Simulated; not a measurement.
# Carriers in InGa3P4 (ordered alloy, x = 0.75, cubic ordering, run in its primitive cell, cell built by hand)

Aim: where do the bands of InGa3P4 (ordered alloy, x = 0.75, cubic ordering, run in its primitive cell, cell built by hand) have their extrema, how heavy are electrons and holes, and what Seebeck coefficient follows?

Calculated with an electronic-structure code; DFT r2SCAN, scalar-relativistic, plane waves, PAW; PAW set soft_1.

The structure was built from a prototype and need not be the compound's stable phase.

## 1. Set-up

It takes space group P-43m (No. 215, cubic). Conventional cell: a = 5.555 Å, b = 5.555 Å, c = 5.555 Å, α = 90.00°, β = 90.00°, γ = 90.00°. Nearest to Ga lie 4 P at 2.41 Å. Nearest to In lie 4 P at 2.41 Å. P has 3 Ga at 2.41 Å and 1 In at 2.41 Å nearest. Farther neighbours are not listed.

## 2. A first look on a coarse mesh

A cheap first run: it tells metal from semiconductor and sets the mesh and the occupations of what follows.

Contents of input.yaml:

```yaml
crystal:
  lattice:
    - [5.5555, 0.0, 0.0]
    - [0.0, 5.5555, 0.0]
    - [0.0, 0.0, 5.5555]
  atoms:
    - { symbol: Ga, position: [0.0, 0.0, 0.5] }
    - { symbol: Ga, position: [0.0, 0.5, 0.0] }
    - { symbol: Ga, position: [0.5, 0.0, 0.0] }
    - { symbol: In, position: [0.5, 0.5, 0.5] }
    - { symbol: P, position: [0.25, 0.25, 0.75] }
    - { symbol: P, position: [0.25, 0.75, 0.25] }
    - { symbol: P, position: [0.75, 0.25, 0.25] }
    - { symbol: P, position: [0.75, 0.75, 0.75] }
kpoints:
  mp_grid: { grid: [4, 4, 4] }
hamiltonian:
  xc: r2scan
  pseudopotentials: { kind: paw, paw: { folder: soft_1 } }
scf:
  occupations: { method: gaussian, width: 0.1 }
output:
  forces: true
  stress: true
  eigenvalues: true
```

Started as:

```sh
dft run input.yaml --threads 8 --pin off --max-ram 16384MiB --backend cpu --events-out ev --progress --plain --runs-dir out
```

Numbers of over 12 decimals in the logs are rounded to 6 here.

What it wrote:

```text
Engine: dft, x86_64-unknown-linux-gnu
Pseudopotentials: kind: paw
Pseudopotential: Ga, paw, valence charge 13, recommended cutoff 500 eV (meta_gga), soft_1/Ga.paw
Pseudopotential: In, paw, valence charge 13, recommended cutoff 500 eV (meta_gga), soft_1/In.paw
Pseudopotential: P, paw, valence charge 5, recommended cutoff 500 eV (meta_gga), soft_1/P.paw
Functional definition: r2SCAN
  parameter k0 = 0.174
  parameter k1 = 0.065
  parameter a1 = 4.9479
  exchange = r2scan_x(k0 = k0, k1 = k1, a1 = a1)
  correlation = r2scan_c
Crystal: 8 atoms, lattice volume = 171.463 Å³
Basis set: ecut = 500 eV, 4385 PW (Γ), exchange–correlation on 180×180×180 points (64 copies of the dense FFT grid, shifted against one another)
Bands: 44, of which v1, the nominal top of the filled ones, is band 36 counted from 1 (35 counted from 0)
Symmetry: 24 space group operations
Space group: P-43m (ITA 215), of the structure as read, at distance tolerance 5.6e-5 Å
k-points: 10 of 64 (time reversal used)
Non-local potential: Ga, projectors of the file, l = 0: 2, l = 1: 2, l = 2: 3, l = 3: 1
Non-local potential: In, projectors of the file, l = 0: 2, l = 1: 2, l = 2: 2, l = 3: 1
Non-local potential: P, projectors of the file, l = 0: 2, l = 1: 2, l = 2: 1
PAW form: soft (Blöchl's): semilocal exchange-correlation on the pseudo side does not see the compensation charge
PAW frozen core: Ga, regenerated for the run's functional (the file was generated under x = pbe(κ = 0.804, μ = 0.219515), c = pbe(β = 0.066725))
PAW frozen core: In, regenerated for the run's functional (the file was generated under x = pbe(κ = 0.804, μ = 0.219515), c = pbe(β = 0.066725))
PAW frozen core: P, regenerated for the run's functional (the file was generated under x = pbe(κ = 0.804, μ = 0.219515), c = pbe(β = 0.066725))
PAW one-centre angular grid: Ga, 590 points (default); XC on 160 Gauss nodes
PAW one-centre angular grid: In, 590 points (default); XC on 160 Gauss nodes
PAW one-centre angular grid: P, 302 points (default); XC on 160 Gauss nodes
Initial density: superposition of atomic densities (chi_scale 0.1, normalization cell, long waves kept (reshape's long-wave potential 0.00 eV rms))
Initial wavefunctions: pseudopotential atomic-orbital guess
Functional: x = r2scan, c = r2scan; τ floored in thin density (d = 2e-4 eV/Å³)
SCF iter   1: F=—  HF=-20022.811340 eV  |F-HF|=—  |Δ(HF+E_count)|=         —  Δρ=4.63e-2  dr2=2.80e0  dr2_τ=8.33e-2  ethr=3.10e-3  ⟨swp⟩=7.6  Hψ=1937  notcnv=0
preconditioner: auto → Resta (q_TF=auto, 2.361 Å⁻¹)  ε∞=3.8  [insulator: Δε(μ)=1.809 eV  Ē_g=14.377 eV  σ=0.100 eV  W_gap=1.00  n_scr=32 (ndim 8)  ℏωp=24.1 eV  f_vac=0.000  D(μ)=0.00/eV (n_scr^D=0)  ε∞_Penn≈3.8]
SCF iter   2: F=—  HF=-20022.676600 eV  |F-HF|=—  |Δ(HF+E_count)|=   1.35e-1  Δρ=2.62e-2  dr2=8.35e-1  dr2_τ=4.37e-3  ethr=3.10e-3  ⟨swp⟩=2.2  Hψ=623  notcnv=0  defer=31
SCF iter   3: F=—  HF=-20022.741072 eV  |F-HF|=—  |Δ(HF+E_count)|=   6.45e-2  Δρ=3.45e-3  dr2=2.87e-2  dr2_τ=8.02e-4  ethr=1.16e-3  ⟨swp⟩=2.4  Hψ=555  notcnv=0  defer=31
SCF iter   4: F=—  HF=-20022.741232 eV  |F-HF|=—  |Δ(HF+E_count)|=   1.60e-4  Δρ=9.25e-4  dr2=1.74e-3  dr2_τ=2.72e-5  ethr=3.99e-5  ⟨swp⟩=2.2  Hψ=595  notcnv=0  defer=31
SCF iter   5: F=—  HF=-20022.742326 eV  |F-HF|=—  |Δ(HF+E_count)|=   1.09e-3  Δρ=6.96e-4  dr2=4.43e-4  dr2_τ=5.89e-6  ethr=2.41e-6  ⟨swp⟩=2.0  Hψ=769  notcnv=0  defer=31
SCF iter   6: F=—  HF=-20022.741876 eV  |F-HF|=—  |Δ(HF+E_count)|=   4.50e-4  Δρ=1.04e-4  dr2=1.52e-5  dr2_τ=7.64e-7  ethr=6.16e-7  ⟨swp⟩=2.0  Hψ=769  notcnv=0  defer=31
SCF iter   7: F=—  HF=-20022.741855 eV  |F-HF|=—  |Δ(HF+E_count)|=   2.13e-5  Δρ=4.15e-5  dr2=1.69e-6  dr2_τ=7.48e-8  ethr=2.11e-8  ⟨swp⟩=2.0  Hψ=800  notcnv=0  defer=31
SCF iter   8: F=—  HF=-20022.741859 eV  |F-HF|=—  |Δ(HF+E_count)|=   3.52e-6  Δρ=1.23e-5  dr2=2.03e-7  dr2_τ=2.99e-9  ethr=2.35e-9  ⟨swp⟩=2.0  Hψ=769  notcnv=0  defer=31
SCF iter   9: F=-20022.741859 eV  HF=-20022.741859 eV  |F-HF|=2.59e-9  |Δ(HF+E_count)|=   1.42e-7  Δρ=1.64e-6  dr2=3.32e-9  dr2_τ=7.82e-11  ethr=1.39e-10  ⟨swp⟩=12.4  Hψ=2174  notcnv=0
SCF 1 converged in 9 iterations: F = -20022.741859 eV  dr2 = 3.32e-9
  greatest PAW one-centre occupation: 0.993 electrons in one spin orbital (limit 2), on the Ga atom at site 2 (counted from 0), in its partial waves of l = 2
SCF converged after 9 iterations
Free energy (F): -20022.741859 eV
Harris-Foulkes:  -20022.741859 eV  (|F-HF|=2.59e-9)
Internal energy: -20022.741859 eV  (E = F + TS)
E sigma→0 (E₀):  -20022.741859 eV
Fermi energy:    7.783997 eV
--- Per-component energies (eV) ---
  E_band       = -263.475489
  E_kinetic    = 828.929587
  E_local      = -6380.618151  (includes V_loc(G=0)·N_el)
  E_nonlocal   = 182.096485
  E_hartree    = 3598.677967
  E_xc         = -576.739002
  E_vxc        = -529.154660  (∫ρ·V_xc dr)
  E_paw        = -12522.388921  (= ΣΔE_a)
  E_vpaw       = -1589.181680  (= ΣTr[D̂ρ^β])
  E_aug_tail   = 0.000017  (compensation charges beyond the density's cutoff)
  E_vtau       = 27.094607  (kinetic-family band-sum trace: ∫τ·v_τ [+ j·A + Jᵃ·Aᵃ] dr)
  E_ewald      = -5151.342825
  E_core_change = -1.357015  (= ΣΔE_core)
  E_smearing   = -0.000000  (= −TS)
  E_closure    = -0.000000  (closes the sum)
  Σ components = -20022.741859   (vs F -20022.741859, Δ=0.00e0)
--- Forces (eV/Å), atoms counted from 1 ---
  atom   1  Ga     0.00000000    -0.00000000     0.00000000
  atom   2  Ga     0.00000000    -0.00000000    -0.00000000
  atom   3  Ga     0.00000000     0.00000000    -0.00000000
  atom   4  In    -0.00000000     0.00000000     0.00000000
  atom   5  P     -0.99033363    -0.99033363     0.99033363
  atom   6  P     -0.99033363     0.99033363    -0.99033363
  atom   7  P      0.99033363    -0.99033363    -0.99033363
  atom   8  P      0.99033363     0.99033363     0.99033363
  max |Σ_I F_I| component: 5.55e-16 eV/Å
--- Stress (GPa, compression-positive) ---
        1.402870      -0.000000       0.000000
       -0.000000       1.402870      -0.000000
       -0.000000      -0.000000       1.402870
  P = ⅓ Tr σ = 1.4029 GPa (14.029 kbar)
--- Band table (eV; the first three rows and the last of 10) ---
  k-point 0: bands = [... 32 lower, 4.2476, 6.9195, 6.9195, 6.9195, 8.7175, 8.8485, 8.8485, 8.8485, ... 4 higher]
  k-point 1: bands = [... 32 lower, 4.4725, 5.4062, 6.2819, 6.2819, 8.8503, 9.6876, 9.9319, 9.9319, ... 4 higher]
  k-point 2: bands = [... 32 lower, 5.1710, 5.1710, 5.2942, 5.2942, 9.3491, 9.4432, 10.8305, 10.8832, ... 4 higher]
  k-point 9: bands = [... 32 lower, 5.7588, 5.9042, 5.9042, 5.9042, 8.6485, 8.6485, 8.6485, 9.5806, ... 4 higher]
```

Wall time 1.4 s (8 threads of INTEL XEON PLATINUM 8581C at 2.30GHz (Emerald Rapids), shared host); peak memory 1 GiB; 9.3 s of CPU time.

This step gave:

```
free energy                         : -20022.7419 eV
pressure                            : 1.403 GPa
energy per atom                     : -2502.8427 eV
volume per atom                     : 21.43 Å³/atom
VBM k                               : 0, 0, 0
CBM k                               : -0.5, -0.5, -0.5
gap on the ground-state mesh        : 1.729 eV
direct gap on the ground-state mesh : 1.798 eV
```

Force by atom:

| atom | x (eV/Å) | y (eV/Å) | z (eV/Å) | size |
| --- | --- | --- | --- | --- |
| Ga1 | 0.00 | 0.00 | 0.00 | 0.00 |
| Ga2 | 0.00 | 0.00 | 0.00 | 0.00 |
| Ga3 | 0.00 | 0.00 | 0.00 | 0.00 |
| In4 | 0.00 | 0.00 | 0.00 | 0.00 |
| P5 | -0.99 | -0.99 | 0.99 | 1.72 |
| P6 | -0.99 | 0.99 | -0.99 | 1.72 |
| P7 | 0.99 | -0.99 | -0.99 | 1.72 |
| P8 | 0.99 | 0.99 | 0.99 | 1.72 |

The cell starts compressed (1.4 GPa), and the mesh shows a gap of 1.73 eV.

## 3. Rough relaxation

The start is far from rest, so a rough relaxation on the coarse mesh comes first.

input.yaml, as its differences from that of step 2:

```diff
@@ -25 +25,6 @@
   eigenvalues: true
+relax:
+  adjacent_minimum: "off"
+  f_tol: 0.05
+  max_steps: 80
+  cell: { stress_tol: 0.5 }
```

What it wrote:

```text
[...]
Crystal: 8 atoms, lattice volume = 171.463 Å³
Basis set: ecut = 500 eV, 4385 PW (Γ), exchange–correlation on 180×180×180 points (64 copies of the dense FFT grid, shifted against one another)
Bands: 44, of which v1, the nominal top of the filled ones, is band 36 counted from 1 (35 counted from 0)
Symmetry: 24 space group operations
[...]
k-points: 10 of 64 (time reversal used)
[...]
SCF iter   1: F=—  HF=-20022.811340 eV  |F-HF|=—  |Δ(HF+E_count)|=         —  Δρ=4.63e-2  dr2=2.80e0  dr2_τ=8.33e-2  ethr=3.10e-3  ⟨swp⟩=7.6  Hψ=1937  notcnv=0
[...]
SCF iter   9: F=-20022.741859 eV  HF=-20022.741859 eV  |F-HF|=2.59e-9  |Δ(HF+E_count)|=   1.42e-7  Δρ=1.63e-6  dr2=3.31e-9  dr2_τ=7.80e-11  ethr=1.39e-10  ⟨swp⟩=12.4  Hψ=2175  notcnv=0
SCF 1 converged in 9 iterations: F = -20022.741859 eV  dr2 = 3.31e-9
[...]
relax step   1: F+E_penalty+E_count = -20022.74185870 eV  Δ(F+E_penalty+E_count) = +0.000e0 eV  max|allowed force component| = 9.903e-1 eV/Å  Δτ_max = 0.0000 Å  P = +1.403 GPa  Ω = 171.463 Å³  (9 SCF iters, dr2 threshold 1.00e-7 eV, accepted)
Crystal: 8 atoms, lattice volume = 174.004 Å³
[...]
iter 1 solved again at ethr=5.62e-5 eV; its pass at ethr=3.10e-3 eV (dr2=4.05e-2 eV) is discarded
[...]
SCF iter   6: F=-20023.051065 eV  HF=-20023.051064 eV  |F-HF|=7.81e-7  |Δ(HF+E_count)|=   6.26e-6  Δρ=2.48e-5  dr2=7.31e-7  dr2_τ=1.75e-8  ethr=1.11e-9  ⟨swp⟩=6.6  Hψ=2542  notcnv=0
SCF 2 converged in 6 iterations: F = -20023.051065 eV  dr2 = 7.31e-7
[...]
relax step   2: F+E_penalty+E_count = -20023.05106508 eV  Δ(F+E_penalty+E_count) = -3.092e-1 eV  max|allowed force component| = 1.965e-1 eV/Å  Δτ_max = 0.1208 Å  P = -0.760 GPa  Ω = 174.004 Å³  energy of the carried Pulay correction = -5.119e-4 eV  (6 SCF iters, dr2 threshold 8.00e-7 eV, accepted)
Crystal: 8 atoms, lattice volume = 172.970 Å³
[...]
SCF iter   6: F=-20023.069863 eV  HF=-20023.069863 eV  |F-HF|=3.11e-8  |Δ(HF+E_count)|=   7.67e-8  Δρ=5.11e-6  dr2=3.46e-8  dr2_τ=1.01e-9  ethr=1.11e-9  ⟨swp⟩=7.8  Hψ=2077  notcnv=0
SCF 3 converged in 6 iterations: F = -20023.069863 eV  dr2 = 3.46e-8
relax step   3: F+E_penalty+E_count = -20023.06986332 eV  Δ(F+E_penalty+E_count) = -1.880e-2 eV  max|allowed force component| = 2.389e-2 eV/Å  Δτ_max = 0.0199 Å  P = -0.229 GPa  Ω = 172.970 Å³  energy of the carried Pulay correction = -3.046e-4 eV  (6 SCF iters, dr2 threshold 8.00e-7 eV, accepted)
[...]
SCF iter   1: F=—  HF=-20023.070177 eV  |F-HF|=—  |Δ(HF+E_count)|=         —  Δρ=3.72e-5  dr2=1.57e-7  dr2_τ=3.58e-8  ethr=1.45e-6  ⟨swp⟩=3.6  Hψ=3256  notcnv=0
eigensolver tolerance schedule: the retry pair's looser diagonalisation over-reported the residual by 6628.76 of it (diagonalisation noise at an unbounded share of the residual, at the tolerance the schedule requests for it); recorded, not acted on — ethr = c·dr2/N_el stays at c = 1.0e-1
[...]
SCF iter   2: F=—  HF=-20023.070178 eV  |F-HF|=—  |Δ(HF+E_count)|=   1.59e-6  Δρ=1.89e-5  dr2=5.68e-8  dr2_τ=1.22e-7  ethr=2.19e-10  ⟨swp⟩=3.7  Hψ=1106  notcnv=0
SCF iter   3: F=-20023.070183 eV  HF=-20023.070183 eV  |F-HF|=4.47e-8  |Δ(HF+E_count)|=   4.73e-6  Δρ=2.48e-6  dr2=4.35e-9  dr2_τ=1.28e-9  ethr=1.11e-11  ⟨swp⟩=6.5  Hψ=2191  notcnv=0
SCF 4 converged in 3 iterations: F = -20023.070183 eV  dr2 = 4.35e-9
[...]
relax step   4: F+E_penalty+E_count = -20023.07018300 eV  Δ(F+E_penalty+E_count) = -3.197e-4 eV  max|allowed force component| = 2.386e-2 eV/Å  Δτ_max = 0.0000 Å  P = -0.227 GPa  Ω = 172.970 Å³  stress off target by 2.27e-1 GPa  SCF on the basis re-selected at this cell (its energy is not comparable with the rows above)  (3 SCF iters)
basis re-selected at this cell: Δ(F+E_penalty+E_count) = -3.197e-4 eV, ΔP = +0.002 GPa vs the last step (what re-selecting the basis moved, of the pressure what is left beyond the Pulay correction that the steps carried, after the strain that the cell walked since its last selection, with what the two solves' SCF thresholds leave and, on support functions, any second-order correction that the steps lacked; it is no m [...]
SCF converged after 3 iterations
Free energy (F): -20023.070183 eV
[...]
Internal energy: -20023.070183 eV  (E = F + TS)
E sigma→0 (E₀):  -20023.070183 eV
Fermi energy:    7.593942 eV
[...]
--- Forces (eV/Å), atoms counted from 1 ---
  atom   1  Ga     0.00000000    -0.00000000    -0.00000000
  atom   2  Ga     0.00000000    -0.00000000     0.00000000
  atom   3  Ga     0.00000000    -0.00000000     0.00000000
  atom   4  In     0.00000000     0.00000000     0.00000000
  atom   5  P      0.02385640     0.02385640    -0.02385640
  atom   6  P      0.02385640    -0.02385640     0.02385640
  atom   7  P     -0.02385640     0.02385640     0.02385640
  atom   8  P     -0.02385640    -0.02385640    -0.02385640
  max |Σ_I F_I| component: 8.33e-17 eV/Å
--- Stress (GPa, compression-positive) ---
       -0.226912      -0.000000      -0.000000
       -0.000000      -0.226912      -0.000000
       -0.000000      -0.000000      -0.226912
  P = ⅓ Tr σ = -0.2269 GPa (-2.269 kbar)
--- Band table (eV; the first three rows and the last of 10) ---
  k-point 0: bands = [... 32 lower, 4.1860, 6.7982, 6.7982, 6.7982, 8.3829, 8.7593, 8.7593, 8.7593, ... 4 higher]
  k-point 1: bands = [... 32 lower, 4.3927, 5.3122, 6.2144, 6.2144, 8.7778, 9.3354, 9.7936, 9.7936, ... 4 higher]
  k-point 2: bands = [... 32 lower, 4.9507, 4.9507, 5.3816, 5.3816, 9.2878, 9.2929, 10.5777, 10.8480, ... 4 higher]
  k-point 9: bands = [... 32 lower, 5.5709, 5.9903, 5.9903, 5.9903, 8.5649, 8.5649, 8.5649, 9.1653, ... 4 higher]
--- Relaxed structure (3 steps of the walk, 3 accepted, 1 SCFs on fresh bases) ---
  F+E_penalty+E_count = -20023.07018300 eV   max|allowed force component| = 2.386e-2 eV/Å   (the final SCF, on the basis selected at the relaxed cell)
  cell:  # Å, volume = 172.9703 Å³
    - [5.571736, 0, 0]
    - [0, 5.571736, 0]
    - [0, 0, 5.571736]
  atoms:
    - { symbol: Ga, position: [-5.07411690840124e-19, -2.3419001115698005e-19, 0.500000] }
    - { symbol: Ga, position: [-5.074116908401244e-19, 0.500000, -3.903166852616348e-19] }
    - { symbol: Ga, position: [0.500000, -2.3419001115698072e-19, -3.903166852616335e-19] }
    - { symbol: In, position: [0.500000, 0.500000, 0.500000] }
    - { symbol: P, position: [0.239510, 0.239510, 0.760490] }
    - { symbol: P, position: [0.239510, 0.760490, 0.239510] }
    - { symbol: P, position: [0.760490, 0.239510, 0.239510] }
    - { symbol: P, position: [0.760490, 0.760490, 0.760490] }
```

It took 5.2 s on 8 threads; peak memory 1 GiB.

The steps of the relaxation:

| step | energy less that of the first step (eV) | largest force component (eV/Å) | pressure (GPa) | volume (Å³) |
| --- | --- | --- | --- | --- |
| 1 | 0.0000 | 0.9903 | 1.40 | 171.46 |
| 2 | -0.3092 | 0.1965 | -0.76 | 174.00 |
| 3 | -0.3280 | 0.0239 | -0.23 | 172.97 |
| 4* | -0.3283 | 0.0239 | -0.23 | 172.97 |

Relaxation steps marked * repeat the geometry before them on a plane-wave basis chosen anew for their cell, so energy and pressure can jump there.

Forces are held to the 24 operations that the run works with; a distortion that breaks them can't arise in this run.

| conventional cell, symmetrised | before | after | change |
| --- | --- | --- | --- |
| a (Å) | 5.555 | 5.572 | +0.3 % |
| b (Å) | 5.555 | 5.572 | +0.3 % |
| c (Å) | 5.555 | 5.572 | +0.3 % |
| volume (Å³/atom) | 21.43 | 21.62 | +0.9 % |

The atoms that moved most (Å, as changes of fractional coordinates times the final cell):

| atom | dx | dy | dz | length |
| --- | --- | --- | --- | --- |
| P6 | -0.058 | 0.058 | -0.058 | 0.101 |
| P7 | 0.058 | -0.058 | -0.058 | 0.101 |
| P5 | -0.058 | -0.058 | 0.058 | 0.101 |
| P8 | 0.058 | 0.058 | 0.058 | 0.101 |

Numbers from this step:

* free energy: -20023.0702 eV
* pressure: -0.2269 GPa
* energy per atom: -2502.8838 eV
* volume per atom: 21.62 Å³/atom
* CBM k: 0, 0, 0
* gap on the ground-state mesh: 1.585 eV
* direct gap on the ground-state mesh: 1.585 eV

The relaxation ends with a largest force component of 0.024 eV/Å and a pressure of -0.23 GPa.

## 4. Relaxation

Band edges move by tens of meV for each per cent of volume, so cell and ions are relaxed before anything is read from the bands.

Contents of input.yaml:

```yaml
crystal:
  lattice:
    - [5.5717361831, 0.0, 0.0]
    - [0.0, 5.5717361831, 0.0]
    - [0.0, 0.0, 5.5717361831]
  atoms:
    - { symbol: Ga, position: [0.0, 0.0, 0.5] }
    - { symbol: Ga, position: [0.0, 0.5, 0.0] }
    - { symbol: Ga, position: [0.5, 0.0, 0.0] }
    - { symbol: In, position: [0.5, 0.5, 0.5] }
    - { symbol: P, position: [0.2395097387, 0.2395097387, 0.7604902613] }
    - { symbol: P, position: [0.2395097387, 0.7604902613, 0.2395097387] }
    - { symbol: P, position: [0.7604902613, 0.2395097387, 0.2395097387] }
    - { symbol: P, position: [0.7604902613, 0.7604902613, 0.7604902613] }
kpoints:
  mp_grid: { grid: [4, 4, 4] }
hamiltonian:
  xc: r2scan
  pseudopotentials: { kind: paw, paw: { folder: soft_1 } }
scf:
  occupations: { method: gaussian, width: 0.02 }
output:
  forces: true
  stress: true
  eigenvalues: true
relax:
  adjacent_minimum: "off"
  f_tol: 0.005
  max_steps: 80
  cell: { stress_tol: 0.05 }
```

What it wrote:

```text
[...]
Crystal: 8 atoms, lattice volume = 172.970 Å³
Basis set: ecut = 500 eV, 4385 PW (Γ), exchange–correlation on 180×180×180 points (64 copies of the dense FFT grid, shifted against one another)
Bands: 44, of which v1, the nominal top of the filled ones, is band 36 counted from 1 (35 counted from 0)
Symmetry: 24 space group operations
[...]
- [5.566615, 0, 0]
    - [0, 5.566615, 0]
    - [0, 0, 5.566615]
  atoms:
    - { symbol: Ga, position: [0, 0, 0.5] }
    - { symbol: Ga, position: [0, 0.5, 0] }
    - { symbol: Ga, position: [0.5, 0, 0] }
    - { symbol: In, position: [0.5, 0.5, 0.5] }
    - { symbol: P, position: [0.239760, 0.239760, 0.760240] }
    - { symbol: P, position: [0.239760, 0.760240, 0.239760] }
    - { symbol: P, position: [0.760240, 0.239760, 0.239760] }
    - { symbol: P, position: [0.760240, 0.760240, 0.760240] }
[key lines of the parts left out:]
SCF converged after 5 iterations
Free energy (F): -20023.070662 eV
Fermi energy:    7.634346 eV
P = ⅓ Tr σ = 0.0073 GPa (0.073 kbar)
```

Elapsed: 5.2 s, on 8 threads; peak memory 1 GiB; 35 s of CPU time.

Little changed from the start: no atom moved by 0.005 Å and no cell edge by 0.1 %.

This step gave:

| Property | Result |
| --- | --- |
| free energy | -20023.0707 eV |
| pressure | 0.007281 GPa |
| volume per atom | 21.56 Å³/atom |
| gap on the ground-state mesh | 1.603 eV |
| direct gap on the ground-state mesh | 1.603 eV |

For the gap on the ground-state mesh, step 3 gave 1.58 eV; this run, with smearing width 0.02 eV and other force threshold, gives 1.60 eV.

(Part 1 of 2 ends here.)

[Launcher and loader lines and one remark on files are left out of these logs.]

[Logs are printed without paths, hosts, clocks, repeated set-up lines and the standing remarks that a program may print on its own settings, such as how far it seeks lower states.]

[Hosts, paths, dates, database ids (printed as entryN), source tags and the programs' standing remarks are cut or masked in the printed files.]
